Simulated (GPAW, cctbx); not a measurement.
## Bonding in Be3Si2 as X-rays see it

Question: by how much does bonding change the X-ray structure factors of Be3Si2, how firmly does DFT give the change, and what does a routine refinement make of it?

The cell comes from substitution in a known structure type and wasn't matched to any measured phase. All numbers below are calculated.

## Step 1: Find the equilibrium geometry

The density hangs on the geometry, so cell and atoms are relaxed first, with the symmetry held. The cutoff is set higher than for the density because stress converges slowly with plane waves.

Settings: GPAW 26.7.0, PBE, 570 eV, 6×6×4 k-points (along the axes of the calculation cell), Fermi–Dirac width 0.1 eV, BFGS to 0.03 eV/Å.

```text
cell
1.0
     3.703000000    0.000000000    0.000000000
    -1.851500000    3.206892070    0.000000000
     0.000000000    0.000000000    4.520000000
Si Be
2 3
Direct
0.000000000 0.000000000 0.000000000
0.333333333 0.666666667 0.500000000
0.333333333 0.666666667 0.000000000
0.666666667 0.333333333 0.253600000
0.666666667 0.333333333 0.746400000
```

```console
$ OMP_NUM_THREADS=1 mpirun -n 4 gpaw python run.py > gpaw.log
```

```text
BFGS:    0      -19.793542        0.758652
BFGS:    1      -19.818488        0.699541
BFGS:    2      -19.967895        0.282112
BFGS:    3      -19.971301        0.239890
...
BFGS:   11      -19.989231        0.117241
BFGS:   12      -19.991497        0.043061
BFGS:   13      -19.992142        0.005073
cell  3.7838 3.7838 4.7921  90.00 90.00 120.00
volume 59.417 A^3, largest force 0.003 eV/A, largest stress 0.07 GPa
```

After 13 steps the volume has changed by +10.7 % and the energy by -0.199 eV; the largest stress left is 0.07 GPa. It took 31 s on 4 cores of Arm Neoverse V2 (shared host), peak memory 0.75 GiB.

Relaxed structure: P-6m2 (no. 187), a = 3.7838 Å, b = 3.7838 Å, c = 4.7921 Å, α = 90.00°, β = 90.00°, γ = 120.00°.

```
atom  mult.    x    y       z
 Si1      1    0    0       0
 Si2      1  1/3  2/3     1/2
 Be1      1  1/3  2/3       0
 Be2      2  2/3  1/3  0.2726
```

## Step 2: The all-electron density

X-rays see the whole electron density, so the PAW density is rebuilt with its core regions. Subtracting spherical free atoms from the same code cancels the cores and leaves the deformation density Δρ, the part due to bonding.

Settings: PBE, 450 eV, 7×7×5 k-points (along the axes of the calculation cell), Fermi–Dirac width 0.1 eV; primitive cell of 5 atoms.

```console
$ OMP_NUM_THREADS=1 mpirun -n 4 gpaw python run.py > gpaw.log
```

```text
|iter:   1|       0s |  -20.102955 | -0.11 |       |
|iter:   2|       0s |  -20.067395 | -2.70 | -0.99 |
|iter:   3|       0s |  -19.896193 | -1.81 | -1.02 |
...
|iter:   7|       1s |  -19.895445c| -6.02 | -2.93 |
|iter:   8|       1s |  -19.895444c| -7.63c| -3.65 |
|iter:   9|       1s |  -19.895444c| -7.76c| -4.29c|
```

```text
grid (40, 40, 48)  electrons 40.000  moved by bonding 0.587 e
deformation density beyond 0.5 A of the nuclei: max 0.069, min -0.085 e/A^3
atom        x       y       z   Voronoi charge  moment
Si1    0.0000  0.0000  0.0000      0.046       0.00
Si2    0.3333  0.6667  0.5000      0.095       0.00
Be3    0.3333  0.6667  0.0000     -0.121       0.00
Be4    0.6667  0.3333  0.2726     -0.010       0.00
Be5    0.6667  0.3333  0.7274     -0.010       0.00
mean inner potential of superposed free atoms 16.457 V
total magnetic moment 0.000 muB
```

Deformation density in a plane through the shortest contact of the Be atom at the origin, in 0.01 e/Å³ (clipped at ±99); x from -1.6 to 3.8 Å, y from 2.4 down to -2.4 Å:

```text
  .   .   3   0   1  -1  -5   .   .  -5  -1   1   0   3   .   .
  .   .   3  -1   1  -1  -4   .   .  -4  -1   1  -1   3   .   .
  0   0  -1   0   2   1   0  -1  -1   0   1   2   0  -1   0   0
  0  -1   0   0   1   3   5   6   6   5   3   1   0   0  -1   0
  0   0  -1  -2  -1   1   4   6   6   4   1  -1  -2  -1   0   0
 -2  -2  -3  -3   .   .   3   4   4   3   .   .  -3  -3  -2  -2
 -3  -3  -4  -1   .   .   4   4   4   4   .   .  -1  -4  -3  -3
 -2  -1  -3  -3   .   .   2   3   3   2   .   .  -3  -3  -1  -2
  1   1   1  -1  -2  -2  -1   1   1  -1  -2  -2  -1   1   1   1
  1   1   1   1  -1  -2  -1  -1  -1  -1  -2  -1   1   1   1   1
 -4  -4  -3  -2  -2  -2  -2  -2  -2  -2  -2  -2  -2  -3  -4  -4
  .   .  -6  -7  -4  -2  -2  -2  -2  -2  -2  -4  -7  -6   .   .
  .   .  -6  -7  -4  -2  -2  -2  -2  -2  -2  -4  -7  -6   .   .
```

Atoms in or within 0.15 Å of the plane: Si (-1.3, -2.2), Si (3.5, -2.2), Si (1.1, 2.2), Be (-1.3, 2.2), Be (3.5, 2.2), Be (0.0, 0.0), Be (2.2, 0.0) Å. Dots mark points within about 0.45 Å of a nucleus; large values next to them are atomic features.

Be gains most (-0.05 e) and Si loses most (+0.07 e), in averages over each element's sites, which isn't the order of electronegativity: valence and coordination count too, and Voronoi cells cut space at the midplane whatever the atoms' sizes. Such charges fall far short of formal ones, since overlapping free atoms already put density on their neighbours. Along the shortest contact from the Be atom at the map's origin, Be–Be at 2.18 Å, Δρ is +0.04 e/Å³ at the midpoint; the highest value on the line, +0.05, lies at the edge of the range, 0.5 Å from Be, and is an atomic rather than a bond feature: little piles up between the atoms, as is usual in a metallic crystal, which this run finds. At the midpoints of other shortest contacts it is +0.06 (Si–Be, 2.19 Å) and +0.01 (Si–Si, 3.24 Å) e/Å³. Point values carry grid noise of about 0.01 e/Å³. The run needed 9 iterations, 4.3 s.

## Step 3: Structure factors

The Fourier components of Δρ, added to those of the free atoms, give the static X-ray structure factors; the Mott–Bethe relation turns them into the Fourier components V of the potential that fast electrons feel.

```text
static structure factors of the conventional cell: F in electrons, V (Mott-Bethe) in volts
   h  k  l      d  |F| table  |F| free   |F| DFT   change   |V| free  |V| DFT  change %
   0  0  1  4.7921     2.156     2.171     2.259    0.088     1.233    1.078    -12.6
   1  0  0  3.2769     7.358     7.362     7.312   -0.050     1.359    1.305     -4.0
   1  0  1  2.7049    15.496    15.525    15.512   -0.013     3.128    3.121     -0.2
   0  0  2  2.3960    17.183    17.206    17.324    0.118     3.151    3.099     -1.7
   1  0  2  1.9342    13.188    13.188    13.098   -0.091     3.103    3.130      0.9
   1  1  0  1.8919    22.675    22.671    22.457   -0.214     4.785    4.844      1.2
   1  1  1  1.7597     1.239     1.236     1.157   -0.079     0.390    0.408      4.8
   2  0  0  1.6384     5.833     5.832     5.796   -0.036     0.641    0.652      1.7
   0  0  3  1.5974     3.044     3.032     3.104    0.072     0.841    0.827     -1.7
   2  0  1  1.5503    12.465    12.450    12.307   -0.143     1.595    1.623      1.8
   1  1  2  1.4848    14.173    14.152    14.124   -0.028     1.729    1.734      0.3
   1  0  3  1.4359    11.986    11.966    11.966    0.000     1.410    1.410      0.0
   2  0  2  1.3525    11.378    11.339    11.362    0.022     1.778    1.775     -0.2
   2  1  0  1.2385     5.067     5.057     5.054   -0.003     0.448    0.447     -0.2
```

The largest X-ray change is -0.21 e on 110, 0.9 % of |F|. For electrons V goes as (Z − F)/g², so a change of F counts against Z − F, which is small at low angle and wherever the atoms' terms cancel: |V| of 001 moves by -12.6 % (1.23 to 1.08 V) against +4.1 % in |F|. The tabulated Hartree–Fock atoms differ from the free DFT atoms by up to 0.04 e, so the choice of reference atom matters too.

## Step 4: Which functional?

The same geometry is run with other functionals, to see whether the bonding signal is larger than the spread between approximations. Free atoms are LDA for LDA and PBE otherwise; meta-GGAs and hybrids keep PBE cores. Any other changed setting is in the row's label.

| run | ΔF 110 (e) | ΔF 201 (e) | ΔF 002 (e) | q(Be) (e) | moved (e) | time |
| --- | --- | --- | --- | --- | --- | --- |
| PBE | -0.214 | -0.143 | +0.118 | -0.047 | 0.587 | 4.3 s |
| LDA | -0.199 | -0.146 | +0.124 | -0.049 | 0.594 | 4 s |
| SCAN | -0.264 | -0.166 | +0.161 | -0.039 | 0.620 | 7 s |

At the base's settings ΔF(110) spans -0.264 to -0.199 e, a spread of 30 % of the PBE value; over the three listed reflections the spread is at most 36 %, so the sign holds and the size hangs on the functional. Times are from shared hosts.

## Step 5: What a spherical-atom refinement makes of it

Routine crystallography fits spherical atoms. To see the bias, intensities are simulated from tabulated atoms plus the DFT change ΔF, so that bonding alone can misfit (3898 reflections of the full sphere, merged to the counts below, to 0.4 Å, 1 % proportional noise plus counting noise, assumed isotropic U as listed, Δρ smeared by the mean U) and refined with cctbx over different ranges.

```
                    range  data      R1  GooF  U Si1 (true 0.011)  U Si2 (true 0.011)  U Be1 (true 0.0144)  U Be2 (true 0.0144)  largest shift (Å)  Δρ max, min (e/Å³)
                 all data   431  0.0059  1.10              0.0110              0.0110               0.0147               0.0148             0.0001         0.06, -0.12
 low resolution, d > 0.84    60  0.0042  1.61              0.0106              0.0106               0.0143               0.0142             0.0020         0.04, -0.04
     high order, d < 0.75   351  0.0070  0.92              0.0110              0.0110               0.0147               0.0149             0.0008         0.08, -0.08
occupancies free, d > 0.7    98  0.0043  1.46              0.0107              0.0109               0.0151               0.0151             0.0012         0.06, -0.06
```

With all data GooF is 1.10, diluted by the many high-angle data; the misfit shows at low resolution; the top residual peak, near noise level, lies 1.22 Å from Be and 1.27 Å from Si, between them. U of Si1 is off by -4 % at low resolution and by +0 % from high-order data, where mostly the cores scatter (GooF 0.92). With Si1 held at 1 and the scale free, the other occupancies refine to Si2 1.005(0.003), Be1 1.015(0.010) and Be2 1.015(0.006), within three s.u. of full.

## Step 6: Answer

Bonding moves 0.59 e in the primitive cell of Be3Si2 and changes the structure factors of the conventional cell in the table above by at most 0.21 e (110, 0.9 %), and among reflections above 2 % of the strongest by up to 6.4 % (111). The shortest bond, Be–Be, has Δρ = +0.04 e/Å³ at its midpoint, with no localised bond charge. At the base's settings ΔF(110) spans -0.264 to -0.199 e, a spread of 30 % of the PBE value; over the three listed reflections the spread is at most 36 %, so the sign holds and the size hangs on the functional. With all data GooF is 1.10, diluted by the many high-angle data. Limits: static density, frozen cores, no spin–orbit coupling.

[Outputs are excerpts: Python notices, other lines and further rows are left out; steps that failed or that the build refused (PBEsol, TPSS) are not shown.]

[Logs are printed without paths, hosts, clocks, repeated set-up lines and the standing remarks that a program may print on its own settings, such as how far it seeks lower states.]
